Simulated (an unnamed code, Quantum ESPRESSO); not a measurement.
# Complex bands of CsBr, caesium chloride type, lattice constant set to 4.38 Å, part 4 of 4

Wanted: the complex band structure of CsBr, caesium chloride type, lattice constant set to 4.38 Å, as for a tunnel barrier.

Quantum ESPRESSO 7.5; plane-wave DFT, PBE, GBRV ultrasoft pseudopotentials; cross-check by the unnamed code with PAW datasets.

So far. Step 2 (SCF with pw.x): The run needed 7 iterations to bring the estimated error under 1e-09 Ry.

The structure was built from a prototype and need not be the compound's stable phase.

## (6) The same in the unnamed code

As a check, the same structure is run in the unnamed code.

Level of this step: plane-wave DFT, PBE, unnamed-code PAW (unnamed code).

File input.yaml:

```yaml
crystal:
  lattice:
    - [4.38, 0.0, 0.0]
    - [0.0, 4.38, 0.0]
    - [0.0, 0.0, 4.38]
  atoms:
    - { symbol: Cs, position: [0.0, 0.0, 0.0] }
    - { symbol: Br, position: [0.5, 0.5, 0.5] }
kpoints:
  mp_grid: { grid: [6, 6, 6] }
hamiltonian:
  xc: pbe
scf:
  occupations: { method: fixed }
  convergence: { dr2_threshold: 1.0e-09 }
output:
  transmission:
    leads: [[0, 0]]
    kpoints: [[0, 0], [0.5, 0], [0.5, 0.5], [0.25, 0]]
    e_range: [-2.07, 6.9]
    de: 0.23
```

Launch:

```bash
$ dft run input.yaml --threads 2 --pin off --max-ram 4096MiB --backend cpu --events-out ev --progress --plain --runs-dir out
```

Numbers of over 12 decimals in the logs are rounded to 6 here.

Output:

```text
Engine: dft, aarch64-unknown-linux-gnu
Pseudopotentials: kind: paw
Pseudopotential: Cs, paw, valence charge 9, recommended cutoff 420 eV (normal), Cs.paw
Pseudopotential: Br, paw, valence charge 7, recommended cutoff 420 eV (normal), Br.paw
Functional definition: PBE
  parameter kappa = 0.804
  parameter beta = 0.066725
  exchange = pbe_x(kappa = kappa, mu = beta*pi^2/3)
  correlation = pbe_c(beta = beta)
Crystal: 2 atoms, lattice volume = 84.028 Å³
Basis set: ecut = 420 eV, 1647 PW (Γ)
Bands: 12, of which v1, the nominal top of the filled ones, is band 8 counted from 1 (7 counted from 0)
Symmetry: 48 space group operations
Space group: Pm-3m (ITA 221), of the structure as read, at distance tolerance 4.4e-5 Å
k-points: 20 of 216
Non-local potential: Cs, projectors of the file, l = 0: 3, l = 1: 2, l = 2: 2, l = 3: 2
Non-local potential: Br, projectors of the file, l = 0: 2, l = 1: 2, l = 2: 2
PAW form: soft (Blöchl's): semilocal exchange-correlation on the pseudo side does not see the compensation charge
PAW one-centre angular grid: Cs, 194 points (default); XC on 64 Gauss nodes
PAW one-centre angular grid: Br, 110 points (default); XC on 64 Gauss nodes
Initial density: superposition of atomic densities (neutral atoms: chi_scale 0, normalization atom), corrected by the library's trained network
Initial wavefunctions: pseudopotential atomic-orbital guess
Functional: x = pbe(κ = 0.804, μ = 0.219515), c = pbe(β = 0.066725)
SCF iter   1: F=—  HF=-8457.482061 eV  |F-HF|=—  |Δ(HF+E_count)|=         —  Δρ=3.11e-4  dr2=8.15e-5  ethr=1.77e-3  ⟨swp⟩=6.3  Hψ=1383  notcnv=0  defer=35
preconditioner: auto → Resta (q_TF=auto, 2.069 Å⁻¹)  ε∞=2.7  [insulator: Δε(μ)=4.284 eV  Ē_g=11.614 eV  n_scr=18 (ndim 8)  ℏωp=15.2 eV  f_vac=0.000  ε∞_Penn≈2.7]
SCF iter   2: F=—  HF=-8457.482519 eV  |F-HF|=—  |Δ(HF+E_count)|=   4.57e-4  Δρ=2.13e-4  dr2=5.41e-5  ethr=5.10e-7  ⟨swp⟩=3.1  Hψ=720  notcnv=0  defer=36
SCF iter   3: F=—  HF=-8457.482658 eV  |F-HF|=—  |Δ(HF+E_count)|=   1.40e-4  Δρ=1.05e-4  dr2=1.05e-5  ethr=3.38e-7  ⟨swp⟩=2.0  Hψ=424  notcnv=0  defer=36
SCF iter   4: F=—  HF=-8457.482662 eV  |F-HF|=—  |Δ(HF+E_count)|=   3.31e-6  Δρ=4.97e-5  dr2=2.71e-6  ethr=6.54e-8  ⟨swp⟩=2.5  Hψ=347  notcnv=0  defer=26
SCF iter   5: F=—  HF=-8457.482662 eV  |F-HF|=—  |Δ(HF+E_count)|=   5.46e-7  Δρ=3.39e-6  dr2=1.02e-8  ethr=1.69e-8  ⟨swp⟩=2.0  Hψ=380  notcnv=0  defer=2
SCF iter   6: F=—  HF=-8457.482662 eV  |F-HF|=—  |Δ(HF+E_count)|=   8.84e-8  Δρ=5.28e-7  dr2=3.65e-10  ethr=6.25e-12  ⟨swp⟩=3.8  Hψ=1201  notcnv=0
SCF iter   7: F=-8457.482662 eV  HF=-8457.482662 eV  |F-HF|=6.37e-11  |Δ(HF+E_count)|=  1.11e-10  Δρ=2.31e-7  dr2=8.01e-11  ethr=2.28e-12  ⟨swp⟩=1.1  Hψ=674  notcnv=0
SCF 1 converged in 7 iterations: F = -8457.482662 eV  dr2 = 8.01e-11
  greatest PAW one-centre occupation: 0.925 electrons in one spin orbital (limit 2), on the Cs atom at site 0 (counted from 0), in its partial waves of l = 0
transmission: 7 of 28 steps passed
transmission: 14 of 28 steps passed
transmission: 21 of 28 steps passed
transmission: 28 of 28 steps passed
SCF converged after 7 iterations
Free energy (F): -8457.482662 eV
Harris-Foulkes:  -8457.482662 eV  (|F-HF|=6.37e-11)
Internal energy: -8457.482662 eV  (E = F + TS)
E sigma→0 (E₀):  -8457.482662 eV
Fermi energy:    2.581558 eV
--- Per-component energies (eV) ---
  E_band       = -65.668183
  E_kinetic    = 276.257462
  E_local      = -438.408712  (includes V_loc(G=0)·N_el)
  E_nonlocal   = 100.236928
  E_hartree    = 129.848235
  E_xc         = -439.727705
  E_vxc        = -231.185274  (∫ρ·V_xc dr)
  E_paw        = -7313.281687  (= ΣΔE_a)
  E_vpaw       = -32.265149  (= ΣTr[D̂ρ^β])
  E_aug_tail   = -0.000002  (compensation charges beyond the density's cutoff)
  E_ewald      = -772.407182
  E_smearing   = -0.000000  (= −TS)
  E_closure    = 0.000000  (closes the sum)
  Σ components = -8457.482662   (vs F -8457.482662, Δ=0.00e0)
--- Band table (eV; the first three rows and the last of 20) ---
  k-point 0: bands = [... 4 lower, -3.9058, 2.5629, 2.5629, 2.5629, 6.8600, 7.5554, 7.5554, 11.5036]
  k-point 1: bands = [... 4 lower, -3.8854, 2.1994, 2.5246, 2.5246, 7.4674, 7.7199, 8.0985, 11.3439]
  k-point 2: bands = [... 4 lower, -3.8440, 1.6247, 2.4453, 2.4453, 8.1540, 8.7426, 9.3206, 11.2025]
  k-point 19: bands = [... 4 lower, -4.2496, 1.5458, 1.5458, 1.5458, 10.6092, 10.6092, 10.6092, 11.4211]
--- Transmission ---
  basis      : 177 plane waves across, 7 finite elements along
  points     : 4, as listed
  energies   : 40 from -2.070000 to 6.900000 eV about the Fermi level, 0.230000 eV apart; the leads are filled to 2.139216 eV, and channels, transmission and decay are at 2.070000 eV
  crystal 0  : Cs1Br1, at the sites [0, 0], period 4.3800 Å: whole cells are its period
    offset         : up to 0.0000 Å between an atom of the period and one for which it stands
    channels       : 0.000000e0 a spin
    conductance    : none, the energies end too early or step too widely for 300 K: set another output.transmission.e_range or a lower de, or, where they end at an eighth of basis.ecutwfc, a higher one
    slowest decay  : 0.3168 /Å at (0.0000, 0.0000)
```

Wall time 78 s (2 threads of Arm Neoverse N1, shared host); peak memory 0.45 GiB; 75 s of CPU time.

Numbers from this step:

```
free energy                                      : -8457.4827 eV
gap by band count                                : 4.278 eV
symmetry operations                              : 48
slowest decay at the grid energy nearest mid-gap : 0.3168 Å⁻¹
peak of the smallest κ at the zone centre        : 0.3172 Å⁻¹
peak of the smallest κ at (1/2, 0)               : 0.5209 Å⁻¹
peak of the smallest κ at (1/2, 1/2)             : 0.3643 Å⁻¹
peak of the smallest κ at (1/4, 0)               : 0.4397 Å⁻¹
valence top, on the run's zero                   : 2.582 eV
```

K across = (0, 0) in the cell's reciprocal vectors; values within 0.0025 1/Å of each other count once, columns are sorted by size at each energy, a dash where no further value was kept. Im kz of the slowest decaying states against energy, zero at the highest filled level of the SCF mesh:

```
energy (eV)  decay 1 (Å⁻¹)  decay 2 (Å⁻¹)  decay 3 (Å⁻¹)
      -2.07          0.418          0.642          0.820
      -1.84          0.363          0.639          0.798
      -1.38          0.199          0.631          0.742
      -1.15          0.626          0.704           1.33
      -0.92          0.620          0.655           1.30
      -0.46          0.484          0.606           1.24
      -0.23          0.245          0.598           1.21
       0.00         0.0489          0.158          0.590
       0.46          0.222          0.571          0.656
       0.69          0.256          0.560          0.790
       0.92          0.280          0.549          0.906
       1.38          0.307          0.524          0.921
       1.61          0.314          0.510          0.923
       1.84          0.317          0.496          0.923
       2.30          0.313          0.464          0.898
       2.53          0.306          0.446          0.861
       2.99          0.282          0.407          0.779
       3.22          0.264          0.385          0.735
       3.45          0.240          0.362          0.688
       3.91          0.169          0.307          0.580
       4.14          0.106          0.275          0.516
       4.37          0.236          0.442          0.827
       4.83          0.118          0.220          0.797
       5.06          0.780           1.12           1.14
       5.29          0.762           1.10           1.10
       5.75          0.724           1.04           1.05
       5.98         0.0941          0.702           1.00
       6.21          0.171          0.680          0.967
       6.67          0.220          0.630          0.889
       6.90          0.223          0.602          0.847
```

K across = (0, 0) in the cell's reciprocal vectors. Table of Re kz of states that move upwards by energy, zero at the highest filled level of the SCF mesh:

```
energy (eV)  channel 1 (Å⁻¹)  channel 2 (Å⁻¹)  channel 3 (Å⁻¹)
      -2.07                -                -                -
      -1.84                -                -                -
      -1.38                -                -                -
      -1.15           -0.612                -                -
      -0.92           -0.460                -                -
      -0.46           -0.270                -                -
      -0.23           -0.175                -                -
       0.00                -                -                -
       0.46                -                -                -
       0.69                -                -                -
       0.92                -                -                -
       1.38                -                -                -
       1.61                -                -                -
       1.84                -                -                -
       2.30                -                -                -
       2.53                -                -                -
       2.99                -                -                -
       3.22                -                -                -
       3.45                -                -                -
       3.91                -                -                -
       4.14                -                -                -
       4.37           0.0884                -                -
       4.83            0.227                -                -
       5.06           0.0926            0.172            0.276
       5.29            0.180            0.320            0.336
       5.75            0.290            0.404            0.568
       5.98            0.336            0.445                -
       6.21            0.380            0.487                -
       6.67            0.465            0.582                -
       6.90            0.511            0.648                -
```

K across = (1/2, 0) in the cell's reciprocal vectors; values within 0.0025 1/Å of each other count once, columns are sorted by size at each energy, a dash where no further value was kept. Im kz of the slowest decaying states against energy, zero at the highest filled level of the SCF mesh:

```
energy (eV)  decay 1 (Å⁻¹)  decay 2 (Å⁻¹)  decay 3 (Å⁻¹)
      -2.07          0.416          0.773           1.01
      -1.84          0.375          0.748          0.970
      -1.38          0.224          0.687          0.867
      -1.15          0.647          0.806          0.921
      -0.92          0.495          0.694          0.732
      -0.46          0.179          0.510          0.747
      -0.23          0.247          0.308          0.754
       0.00        0.00278          0.253          0.381
       0.46          0.403          0.468          0.530
       0.69          0.439          0.495          0.591
       0.92          0.464          0.515          0.631
       1.38          0.496          0.539          0.675
       1.61          0.506          0.544          0.657
       1.84          0.513          0.546          0.639
       2.30          0.520          0.540          0.604
       2.53          0.521          0.533          0.586
       2.99          0.510          0.518          0.548
       3.22          0.494          0.514          0.529
       3.45          0.476          0.508          0.544
       3.91          0.428          0.465          0.485
       4.14          0.397          0.441          0.450
       4.37          0.360          0.412          0.416
       4.83          0.257          0.317          0.358
       5.06           0.17          0.254          0.325
       5.29          0.165          0.285          0.431
       5.75          0.163          0.399          0.473
       5.98          0.381          0.438          0.441
       6.21          0.130          0.360          0.397
       6.67          0.143          0.288          0.294
       6.90         0.0983          0.211          0.218
```

K across = (1/2, 1/2) in the cell's reciprocal vectors; values within 0.0025 1/Å of each other count once, columns are sorted by size at each energy, a dash where no further value was kept. The Im kz of the slowest decaying states by energy, zero at the highest filled level of the SCF mesh:

```
energy (eV)  decay 1 (Å⁻¹)  decay 2 (Å⁻¹)  decay 3 (Å⁻¹)
      -2.07          0.471          0.546          0.623
      -1.61          0.361          0.439          0.620
      -1.15          0.167          0.218          0.613
      -0.69          0.603           1.44              -
      -0.46          0.201          0.598           1.41
       0.00        0.00145          0.421          0.584
       0.46          0.239          0.521          0.568
       0.92          0.306          0.549          0.585
       1.38          0.341          0.527          0.632
       1.84          0.359          0.501          0.669
       2.30          0.364          0.473          0.700
       2.53          0.363          0.457          0.715
       2.99          0.355          0.422          0.746
       3.45          0.337          0.381          0.807
       3.91          0.310          0.332          0.812
       4.37          0.271          0.777           1.48
       4.83          0.186          0.215          0.737
       5.29          0.114          0.691           1.38
       5.52          0.665           1.36           1.37
       5.98          0.606           1.31           1.32
       6.44          0.531           1.26           1.40
       6.90          0.421           1.21           1.21
```

K across = (1/4, 0) in the cell's reciprocal vectors; values within 0.0025 1/Å of each other count once, columns are sorted by size at each energy, a dash where no further value was kept. Im kz of the slowest decaying states against energy, zero at the highest filled level of the SCF mesh:

```
energy (eV)  decay 1 (Å⁻¹)  decay 2 (Å⁻¹)  decay 3 (Å⁻¹)
      -2.07          0.560          0.683          0.925
      -1.61          0.526          0.590          0.639
      -1.15          0.354          0.457          0.661
      -0.69         0.0561          0.598          0.800
      -0.46          0.235          0.494          0.751
       0.00          0.162          0.581          0.613
       0.46          0.327          0.664          0.786
       0.92          0.389          0.706          0.714
       1.38          0.421          0.659          0.723
       1.84          0.436          0.613          0.724
       2.30          0.440          0.572          0.713
       2.53          0.438          0.553          0.705
       2.99          0.426          0.513          0.682
       3.45          0.404          0.473          0.652
       3.91          0.369          0.431          0.614
       4.37          0.317          0.385          0.566
       4.83          0.240          0.324          0.505
       5.29         0.0754          0.211          0.416
       5.52          0.346          0.477          0.596
       5.98          0.182          0.197          0.339
       6.44          0.249          0.356          0.467
       6.90          0.308          0.341          0.378
```

## (7) A check by hand

T falls as exp(−2κd). With κ = 0.316 1/Å, 10 Å of barrier pass exp(−2 × 0.316 × 10) = 0.0018 of that channel, interfaces aside.

## (8) Outcome

| Property | Result |
| --- | --- |
| gap on the SCF mesh | 4.28 eV |
| smallest κ at mid-gap among the four k points, at the zone centre | 0.316 Å⁻¹ |
| peak of the smallest κ in the stop band at the zone centre | 0.317 Å⁻¹ |
| peak of the smallest κ in the stop band at (1/2, 0) | 0.521 Å⁻¹ |
| peak of the smallest κ in the stop band at (1/2, 1/2) | 0.365 Å⁻¹ |
| peak of the smallest κ in the stop band at (1/4, 0) | 0.440 Å⁻¹ |
| energy of the peak at the zone centre, over the highest filled level | 1.84 eV |
| peak at the zone centre by the unnamed code | 0.317 Å⁻¹ |

What this shows: With a gap of 4.28 eV on the mesh, the smallest κ at mid-gap among the four k points, at the zone centre is 0.316 Å⁻¹ (PBE, GBRV ultrasoft). For a barrier with the Fermi level at mid-gap the slowest state found, at the zone centre, loses a factor of ten in probability every 3.6 Å or so. Stop bands away from the zone centre are mostly wider than the gap, so their peaks can lie above the conduction bottom. At the zone centre pwcond's peak is 0.317 and the unnamed code's 0.317 1/Å, 0 % apart. A semilocal gap is too small, often by a third to a half and by more in narrow-gap crystals, so real barriers decay faster. Spin-orbit coupling is left out; depending on the atoms that carry the levels of interest, it can split and shift them by tens to hundreds of meV.

[Logs are printed without paths, hosts, clocks, repeated set-up lines and the standing remarks that a program may print on its own settings, such as how far it seeks lower states.]

[Hosts, paths, dates, database ids (printed as entryN), source tags and the programs' standing remarks are cut or masked in the printed files.]

[Maps of the electrostatic potential energy from the unnamed code leave out the sawtooth potential of an applied field or a dipole correction, so their vacuum need not be flat; planar profiles and work functions include it.]
